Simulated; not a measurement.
# Cl on Al(111): change of the work function, part 2 of 4

How does Cl on the fcc site change the work function of Al(111) as the layer fills?

Plane-wave DFT, PBE, built-in PAW (set soft_1); PAW set soft_1.

So far, work function, upper face (eV): step 2 (the clean slab) 4.02.

**3. Adsorbate added, k-mesh 4×4×1, coverage 0.111 ML**

System of this step: Cl/Al(111). The cell holds 37 atoms: 36 Al and 1 Cl. Cell: a = 8.591 Å, b = 8.591 Å, c = 26.551 Å, α = 90.0°, β = 90.0°, γ = 60.0°. Vacuum lies along c.

The clean slab as it ended is repeated in the plane and the adsorbate is set on one face; the cell's size fixes the coverage, and the k-mesh shrinks with it to keep the sampling density about even. Adsorbate and upper layers relax, since the dipole depends on the height.

The input, input.yaml:

```yaml
crystal:
  lattice:
    - [8.5913473915, 0.0, 0.0]
    - [4.2956736957, 7.4403250937, 0.0]
    - [0.0, 0.0, 26.5509398453]
  atoms:
    - { symbol: Al, position: [0.0, 0.0, 0.3389710516] }
    - { symbol: Al, position: [0.1111111111, 0.1111111111, 0.4270383141] }
    - { symbol: Al, position: [0.2222222222, 0.2222222222, 0.5131070514] }
    - { symbol: Al, position: [0.0, 0.0, 0.6009796634] }
    - { symbol: Al, position: [0.0, 0.3333333333, 0.3389710516] }
    - { symbol: Al, position: [0.1111111111, 0.4444444444, 0.4270383141] }
    - { symbol: Al, position: [0.2222222222, 0.5555555556, 0.5131070514] }
    - { symbol: Al, position: [0.0, 0.3333333333, 0.6009796634] }
    - { symbol: Al, position: [0.0, 0.6666666667, 0.3389710516] }
    - { symbol: Al, position: [0.1111111111, 0.7777777778, 0.4270383141] }
    - { symbol: Al, position: [0.2222222222, 0.8888888889, 0.5131070514] }
    - { symbol: Al, position: [0.0, 0.6666666667, 0.6009796634] }
    - { symbol: Al, position: [0.3333333333, 0.0, 0.3389710516] }
    - { symbol: Al, position: [0.4444444444, 0.1111111111, 0.4270383141] }
    - { symbol: Al, position: [0.5555555556, 0.2222222222, 0.5131070514] }
    - { symbol: Al, position: [0.3333333333, 0.0, 0.6009796634] }
    - { symbol: Al, position: [0.3333333333, 0.3333333333, 0.3389710516] }
    - { symbol: Al, position: [0.4444444444, 0.4444444444, 0.4270383141] }
    - { symbol: Al, position: [0.5555555556, 0.5555555556, 0.5131070514] }
    - { symbol: Al, position: [0.3333333333, 0.3333333333, 0.6009796634] }
    - { symbol: Al, position: [0.3333333333, 0.6666666667, 0.3389710516] }
    - { symbol: Al, position: [0.4444444444, 0.7777777778, 0.4270383141] }
    - { symbol: Al, position: [0.5555555556, 0.8888888889, 0.5131070514] }
    - { symbol: Al, position: [0.3333333333, 0.6666666667, 0.6009796634] }
    - { symbol: Al, position: [0.6666666667, 0.0, 0.3389710516] }
    - { symbol: Al, position: [0.7777777778, 0.1111111111, 0.4270383141] }
    - { symbol: Al, position: [0.8888888889, 0.2222222222, 0.5131070514] }
    - { symbol: Al, position: [0.6666666667, 0.0, 0.6009796634] }
    - { symbol: Al, position: [0.6666666667, 0.3333333333, 0.3389710516] }
    - { symbol: Al, position: [0.7777777778, 0.4444444444, 0.4270383141] }
    - { symbol: Al, position: [0.8888888889, 0.5555555556, 0.5131070514] }
    - { symbol: Al, position: [0.6666666667, 0.3333333333, 0.6009796634] }
    - { symbol: Al, position: [0.6666666667, 0.6666666667, 0.3389710516] }
    - { symbol: Al, position: [0.7777777778, 0.7777777778, 0.4270383141] }
    - { symbol: Al, position: [0.8888888889, 0.8888888889, 0.5131070514] }
    - { symbol: Al, position: [0.6666666667, 0.6666666667, 0.6009796634] }
    - { symbol: Cl, position: [0.1111111111, 0.1111111111, 0.6610289484] }
kpoints:
  mp_grid: { grid: [4, 4, 1] }
hamiltonian:
  xc: pbe
  pseudopotentials: { kind: paw, paw: { folder: soft_1 } }
scf:
  occupations: { method: fermi_dirac, width: 0.1 }
  convergence: { dr2_threshold: 1.0e-08 }
efield:
  axis: 3
  dipole_correction: true
  ramp_position: 0.97
  ramp_width: 0.06
relax:
  f_tol: 0.02
  max_steps: 60
  constraints:
    - { sites: [0, 1, 4, 5, 8, 9, 12, 13, 16, 17, 20, 21, 24, 25, 28, 29, 32, 33] }
output:
  write_potential: true
  write_density: true
  volumetric_format: npy
```

Launch:

```console
$ dft run input.yaml --threads 2 --pin off --max-ram 4096MiB --backend cpu --events-out ev --progress --plain --runs-dir out
```

Numbers of over 12 decimals in the logs are rounded to 6 here.

The program printed:

```text
[...]
Crystal: 37 atoms, lattice volume = 1697.200 Å³
Basis set: ecut = 420 eV, 33227 PW (Γ), exchange–correlation on 120×120×360 points (8 copies of the dense FFT grid, shifted against one another)
Bands: 95, of which v1, the nominal top of the filled ones, is band 58 counted from 1 (57 counted from 0)
Symmetry: 6 space group operations
[...]
k-points: 4 of 16 (time reversal used)
[...]
SCF iter   1: F=—  HF=-20430.486514 eV  |F-HF|=—  |Δ(HF+E_count)|=         —  Δρ=1.76e-2  dr2=4.61e1  ethr=3.10e-3  p=-0.000 e·Å  D=-2.91e-9 V/Å  ΔV_dip=0.00 eV  dr2_dipole=2.04e-1  V_vac-E_F(+/−)=6.46/6.46 eV  ⟨swp⟩=8.0  Hψ=2234  notcnv=0  defer=2
[...]
SCF iter  10: F=-20424.194348 eV  HF=-20424.194348 eV  |F-HF|=1.17e-8  |Δ(HF+E_count)|=   6.01e-8  Δρ=2.34e-7  dr2=1.56e-9  ethr=8.70e-12  p=0.104 e·Å  D=1.10e-2 V/Å  ΔV_dip=-0.29 eV  dr2_dipole=1.47e-11  V_vac-E_F(+/−)=3.73/4.02 eV  ⟨swp⟩=11.0  Hψ=2584  notcnv=0
SCF 1 converged in 10 iterations: F = -20424.194348 eV  dr2 = 1.56e-9
[...]
relax step   1: F+E_penalty+E_count = -20424.19434766 eV  Δ(F+E_penalty+E_count) = +0.000e0 eV  max|allowed force component| = 3.144e0 eV/Å  Δτ_max = 0.0000 Å  (10 SCF iters, accepted)
[...]
SCF iter   8: F=-20424.633804 eV  HF=-20424.633804 eV  |F-HF|=8.81e-9  |Δ(HF+E_count)|=   4.94e-8  Δρ=2.04e-7  dr2=1.84e-9  ethr=8.70e-12  p=0.057 e·Å  D=6.03e-3 V/Å  ΔV_dip=-0.16 eV  dr2_dipole=1.86e-11  V_vac-E_F(+/−)=3.86/4.02 eV  ⟨swp⟩=10.5  Hψ=2514  notcnv=0
SCF 2 converged in 8 iterations: F = -20424.633804 eV  dr2 = 1.84e-9
[...]
relax step   2: F+E_penalty+E_count = -20424.63380429 eV  Δ(F+E_penalty+E_count) = -4.395e-1 eV  max|allowed force component| = 1.651e0 eV/Å  Δτ_max = 0.0793 Å  (8 SCF iters, accepted)
SCF iter   1: F=—  HF=-20424.869414 eV  |F-HF|=—  |Δ(HF+E_count)|=         —  Δρ=1.88e-3  dr2=2.09e-1  ethr=1.62e-3  p=0.057 e·Å  D=6.03e-3 V/Å  ΔV_dip=-0.16 eV  dr2_dipole=4.11e-2  V_vac-E_F(+/−)=3.87/4.03 eV  ⟨swp⟩=4.8  Hψ=1001  notcnv=0  defer=17
[...]
SCF iter   8: F=-20424.823310 eV  HF=-20424.823310 eV  |F-HF|=7.73e-9  |Δ(HF+E_count)|=   4.39e-8  Δρ=2.78e-7  dr2=2.25e-9  ethr=8.70e-12  p=-0.016 e·Å  D=-1.70e-3 V/Å  ΔV_dip=0.05 eV  dr2_dipole=2.51e-11  V_vac-E_F(+/−)=4.05/4.00 eV  ⟨swp⟩=10.5  Hψ=2551  notcnv=0
SCF 3 converged in 8 iterations: F = -20424.823310 eV  dr2 = 2.25e-9
[...]
relax step   3: F+E_penalty+E_count = -20424.82331041 eV  Δ(F+E_penalty+E_count) = -1.895e-1 eV  max|allowed force component| = 6.900e-1 eV/Å  Δτ_max = 0.2000 Å  (8 SCF iters, accepted)
[...]
relax step   4: F+E_penalty+E_count = -20424.87194893 eV  Δ(F+E_penalty+E_count) = -4.864e-2 eV  max|allowed force component| = 9.794e-2 eV/Å  Δτ_max = 0.2000 Å  (8 SCF iters, accepted)
[...]
relax step   5: F+E_penalty+E_count = -20424.87632955 eV  Δ(F+E_penalty+E_count) = -4.381e-3 eV  max|allowed force component| = 2.859e-2 eV/Å  Δτ_max = 0.0604 Å  (7 SCF iters, accepted)
SCF iter   1: F=—  HF=-20424.876936 eV  |F-HF|=—  |Δ(HF+E_count)|=         —  Δρ=1.03e-4  dr2=1.32e-3  ethr=9.96e-6  p=-0.095 e·Å  D=-1.01e-2 V/Å  ΔV_dip=0.27 eV  dr2_dipole=3.37e-4  V_vac-E_F(+/−)=4.26/3.99 eV  ⟨swp⟩=2.0  Hψ=692  notcnv=0  defer=21
[...]
SCF iter   6: F=-20424.876695 eV  HF=-20424.876695 eV  |F-HF|=9.54e-9  |Δ(HF+E_count)|=   6.15e-8  Δρ=2.61e-7  dr2=2.66e-9  ethr=8.70e-12  p=-0.099 e·Å  D=-1.05e-2 V/Å  ΔV_dip=0.28 eV  dr2_dipole=4.20e-11  V_vac-E_F(+/−)=4.27/3.99 eV  ⟨swp⟩=9.5  Hψ=2443  notcnv=0
SCF 6 converged in 6 iterations: F = -20424.876695 eV  dr2 = 2.66e-9
relax step   6: F+E_penalty+E_count = -20424.87669541 eV  Δ(F+E_penalty+E_count) = -3.659e-4 eV  max|allowed force component| = 2.471e-3 eV/Å  Δτ_max = 0.0098 Å  (6 SCF iters, accepted)
NSCF: frozen V_eff on 4 k-points
[...]
SCF converged after 6 iterations
Free energy (F): -20424.876695 eV
[...]
Internal energy: -20424.358082 eV  (E = F + TS)
E sigma→0 (E₀):  -20424.617389 eV
Entropy (-TS):   -0.518614 eV (-14.017 meV/atom)
Fermi energy:    0.278397 eV
Dipole field:    D = -0.010509 V/Å  (p = -0.098564 e·Å, saw-weighted, corrected)
Work function:   Φ+ = 4.2687 eV   Φ− = 3.9897 eV
[...]
--- Forces (eV/Å), atoms counted from 1 ---
  atom   1  Al     0.04734938     0.02733718    -0.01427214
  atom   2  Al     0.00000000     0.00000000    -0.02374526
  atom   3  Al     0.00128866     0.00074401     0.00084067
  atom   4  Al     0.00085883     0.00049585    -0.00015898
  atom   5  Al     0.00000000    -0.05467435    -0.01427214
  atom   6  Al    -0.02741241    -0.08379317    -0.03541813
  atom   7  Al     0.00055274    -0.00031912     0.00059153
  atom   8  Al     0.00000000    -0.00099169    -0.00015898
  atom   9  Al     0.02420583    -0.01397524     0.06286344
  atom  10  Al     0.05886081     0.06563643    -0.03541813
  atom  11  Al     0.00000000    -0.00148802     0.00084067
  atom  12  Al     0.00101373    -0.00058528    -0.00022719
  atom  13  Al    -0.04734938     0.02733718    -0.01427214
  atom  14  Al    -0.08627322     0.01815675    -0.03541813
  atom  15  Al    -0.00000000     0.00063824     0.00059153
  atom  16  Al    -0.00085883     0.00049585    -0.00015898
  atom  17  Al    -0.05314267    -0.03068193     0.01102742
  atom  18  Al     0.00000000     0.00000000     0.05984098
  atom  19  Al    -0.00055274    -0.00031912     0.00059153
  atom  20  Al    -0.00095329    -0.00055038    -0.00114304
  atom  21  Al    -0.00000000     0.06136387     0.01102742
  atom  22  Al    -0.05886081     0.06563643    -0.03541813
  atom  23  Al    -0.00214016     0.00123562     0.00023947
  atom  24  Al    -0.00000000     0.00110076    -0.00114304
  atom  25  Al    -0.00000000     0.02795048     0.06286344
  atom  26  Al     0.08627322     0.01815675    -0.03541813
  atom  27  Al    -0.00128866     0.00074401     0.00084067
  atom  28  Al    -0.00000000     0.00117055    -0.00022719
  atom  29  Al     0.05314267    -0.03068193     0.01102742
  atom  30  Al     0.02741241    -0.08379317    -0.03541813
  atom  31  Al     0.00000000    -0.00247124     0.00023947
  atom  32  Al     0.00095329    -0.00055038    -0.00114304
  atom  33  Al    -0.02420583    -0.01397524     0.06286344
  atom  34  Al    -0.00000000     0.00000000    -0.00208769
  atom  35  Al     0.00214016     0.00123562     0.00023947
  atom  36  Al    -0.00101373    -0.00058528    -0.00022719
  atom  37  Cl     0.00000000     0.00000000    -0.00078448
  max |Σ_I F_I| component: 1.71e-6 eV/Å
--- Band table (eV) ---
  k-point 0: bands = [... 54 lower, -0.2470, -0.1605, -0.1359, -0.1359, -0.1218, -0.0574, -0.0574, 0.5890, ... 33 higher]
  k-point 1: bands = [... 54 lower, -0.0526, -0.0443, 0.0303, 0.0455, 0.0853, 0.2272, 0.3510, 0.5266, ... 33 higher]
  k-point 2: bands = [... 54 lower, 0.2607, 0.3845, 0.4732, 0.4860, 0.4981, 0.5549, 0.5745, 0.7505, ... 33 higher]
  k-point 3: bands = [... 54 lower, -0.0350, 0.3140, 0.3584, 0.4661, 0.5733, 0.6637, 0.7069, 0.7884, ... 33 higher]
--- Relaxed structure (6 steps of the walk, 6 accepted, 0 SCFs on fresh bases) ---
  F+E_penalty+E_count = -20424.87669541 eV   max|allowed force component| = 2.471e-3 eV/Å
  atoms:
    - { symbol: Al, position: [1.111111328069972e-11, 1.1111113280699718e-11, 0.3389710516] }
    - { symbol: Al, position: [0.111111, 0.111111, 0.4270383141] }
    - { symbol: Al, position: [0.220914, 0.220914, 0.513833] }
    - { symbol: Al, position: [-0.00426325, -0.00426325, 0.601412] }
    - { symbol: Al, position: [1.1111139786024182e-11, 0.333333, 0.3389710516] }
    - { symbol: Al, position: [0.111111, 0.444444, 0.4270383141] }
    - { symbol: Al, position: [0.221261, 0.556036, 0.512952] }
    - { symbol: Al, position: [-0.00426325, 0.341860, 0.601412] }
    - { symbol: Al, position: [-2.2222168549745902e-11, 0.666667, 0.3389710516] }
    - { symbol: Al, position: [0.111111, 0.777778, 0.4270383141] }
    - { symbol: Al, position: [0.220914, 0.891506, 0.513833] }
    - { symbol: Al, position: [-0.000656667, 0.666995, 0.601234] }
    - { symbol: Al, position: [0.333333, 1.1111113280699718e-11, 0.3389710516] }
    - { symbol: Al, position: [0.444444, 0.111111, 0.4270383141] }
    - { symbol: Al, position: [0.556036, 0.221261, 0.512952] }
    - { symbol: Al, position: [0.341860, -0.00426325, 0.601412] }
    - { symbol: Al, position: [0.333333, 0.333333, 0.3389710516] }
    - { symbol: Al, position: [0.444444, 0.444444, 0.4270383141] }
    - { symbol: Al, position: [0.556036, 0.556036, 0.512952] }
    - { symbol: Al, position: [0.333709, 0.333709, 0.599803] }
    - { symbol: Al, position: [0.333333, 0.666667, 0.3389710516] }
    - { symbol: Al, position: [0.444444, 0.777778, 0.4270383141] }
    - { symbol: Al, position: [0.555412, 0.888961, 0.512519] }
    - { symbol: Al, position: [0.333709, 0.665915, 0.599803] }
    - { symbol: Al, position: [0.666667, -2.2222204306928896e-11, 0.3389710516] }
    - { symbol: Al, position: [0.777778, 0.111111, 0.4270383141] }
    - { symbol: Al, position: [0.891506, 0.220914, 0.513833] }
    - { symbol: Al, position: [0.666995, -0.000656667, 0.601234] }
    - { symbol: Al, position: [0.666667, 0.333333, 0.3389710516] }
    - { symbol: Al, position: [0.777778, 0.444444, 0.4270383141] }
    - { symbol: Al, position: [0.888961, 0.555412, 0.512519] }
    - { symbol: Al, position: [0.665915, 0.333709, 0.599803] }
    - { symbol: Al, position: [0.666667, 0.666667, 0.3389710516] }
    - { symbol: Al, position: [0.777778, 0.777778, 0.4270383141] }
    - { symbol: Al, position: [0.888961, 0.888961, 0.512519] }
    - { symbol: Al, position: [0.666995, 0.666995, 0.601234] }
    - { symbol: Cl, position: [0.111111, 0.111111, 0.677172] }
```

The job ended after 3.1 min (2 threads of Arm Neoverse V1, shared host; peak memory 2 GiB; 6.1 min of CPU time).

This run has no spin polarisation although its electron count is odd.

The steps of the relaxation:

| step | energy less that of the first step (eV) | largest force component (eV/Å) |
| --- | --- | --- |
| 1 | 0.0000 | 3.1443 |
| 2 | -0.4395 | 1.6508 |
| 3 | -0.6290 | 0.6900 |
| 4 | -0.6776 | 0.0979 |
| 5 | -0.6820 | 0.0286 |
| 6 | -0.6823 | 0.0025 |

The run keeps the 6 symmetry operations that it works with, so distortions that break them were not tested.

The atoms that moved most (Å):

| atom | dx | dy | dz | length |
| --- | --- | --- | --- | --- |
| Cl37 | 0.000 | 0.000 | 0.429 | 0.429 |
| Al16 | 0.055 | -0.032 | 0.011 | 0.064 |
| Al4 | -0.055 | -0.032 | 0.011 | 0.064 |
| Al8 | 0.000 | 0.063 | 0.011 | 0.064 |
| Al24 | 0.000 | -0.006 | -0.031 | 0.032 |
| Al32 | -0.005 | 0.003 | -0.031 | 0.032 |
| Al20 | 0.005 | 0.003 | -0.031 | 0.032 |
| Al11 | 0.000 | 0.019 | 0.019 | 0.027 |

Final coordinates:

```cif
data_structure
_symmetry_space_group_name_H-M 'P 1'
_symmetry_Int_Tables_number 1
_cell_length_a 8.5913
_cell_length_b 8.5913
_cell_length_c 26.5509
_cell_angle_alpha 90.000
_cell_angle_beta 90.000
_cell_angle_gamma 60.000
_cell_volume 1697.20
loop_
_atom_site_label
_atom_site_type_symbol
_atom_site_fract_x
_atom_site_fract_y
_atom_site_fract_z
_atom_site_occupancy
Al1 Al 0.00000 0.00000 0.33897 1
Al2 Al 0.11111 0.11111 0.42704 1
Al3 Al 0.22091 0.22091 0.51383 1
Al4 Al 0.99574 0.99574 0.60141 1
Al5 Al 0.00000 0.33333 0.33897 1
Al6 Al 0.11111 0.44444 0.42704 1
Al7 Al 0.22126 0.55604 0.51295 1
Al8 Al 0.99574 0.34186 0.60141 1
Al9 Al 0.00000 0.66667 0.33897 1
Al10 Al 0.11111 0.77778 0.42704 1
Al11 Al 0.22091 0.89151 0.51383 1
Al12 Al 0.99934 0.66700 0.60123 1
Al13 Al 0.33333 0.00000 0.33897 1
Al14 Al 0.44444 0.11111 0.42704 1
Al15 Al 0.55604 0.22126 0.51295 1
Al16 Al 0.34186 0.99574 0.60141 1
Al17 Al 0.33333 0.33333 0.33897 1
Al18 Al 0.44444 0.44444 0.42704 1
Al19 Al 0.55604 0.55604 0.51295 1
Al20 Al 0.33371 0.33371 0.59980 1
Al21 Al 0.33333 0.66667 0.33897 1
Al22 Al 0.44444 0.77778 0.42704 1
Al23 Al 0.55541 0.88896 0.51252 1
Al24 Al 0.33371 0.66591 0.59980 1
Al25 Al 0.66667 0.00000 0.33897 1
Al26 Al 0.77778 0.11111 0.42704 1
Al27 Al 0.89151 0.22091 0.51383 1
Al28 Al 0.66700 0.99934 0.60123 1
Al29 Al 0.66667 0.33333 0.33897 1
Al30 Al 0.77778 0.44444 0.42704 1
Al31 Al 0.88896 0.55541 0.51252 1
Al32 Al 0.66591 0.33371 0.59980 1
Al33 Al 0.66667 0.66667 0.33897 1
Al34 Al 0.77778 0.77778 0.42704 1
Al35 Al 0.88896 0.88896 0.51252 1
Al36 Al 0.66700 0.66700 0.60123 1
Cl37 Cl 0.11111 0.11111 0.67717 1
```

This step gave:

| Quantity | Value |
| --- | --- |
| energy at zero smearing | -20424.6174 eV |
| work function, upper face | 4.269 eV |
| work function, lower face | 3.990 eV |
| dipole along the normal | -0.09856 e·Å |
| step between the vacuum levels | 0.2790 eV |

Running mean over 2.338 Å of the planar mean; the ramp of the sawtooth is left out. Table of electron's electrostatic potential energy less the Fermi level by z:

z (Å), electron's electrostatic potential energy less the Fermi level (eV) and a bar from the least value:
```
        4       3.99 #############################
        5       3.98 #############################
        6       3.89 #############################
        7       2.88 #########################
        8      -1.01 ###########
        9      -3.92 #
       10      -4.09 #
       11      -4.12 #
       12      -4.29 
       13      -4.28 
       14      -4.15 
       15      -4.14 #
       16      -3.99 #
       17      -1.45 ##########
       18       2.20 #######################
       19       3.55 ###########################
       20       4.21 ##############################
       21       4.27 ##############################
       22       4.27 ##############################
       23       4.27 ##############################
```

The relaxation took 6 steps and lowered the energy by 0.68 eV; the largest force on the free atoms ends at 0.0025 eV/Å.

The covered face has 4.27 eV, +0.25 eV against the clean one; the bare back face has moved by -0.03 eV, a measure of how thin the slab is.

[end of part 2 of 4]

[Logs are printed without paths, hosts, clocks, repeated set-up lines and the standing remarks that a program may print on its own settings, such as how far it seeks lower states.]

[Hosts, paths, dates, database ids (printed as entryN), source tags and the programs' standing remarks are cut or masked in the printed files.]

[Maps of the electrostatic potential energy from the program leave out the sawtooth potential of an applied field or a dipole correction, so their vacuum need not be flat; planar profiles and work functions include it.]
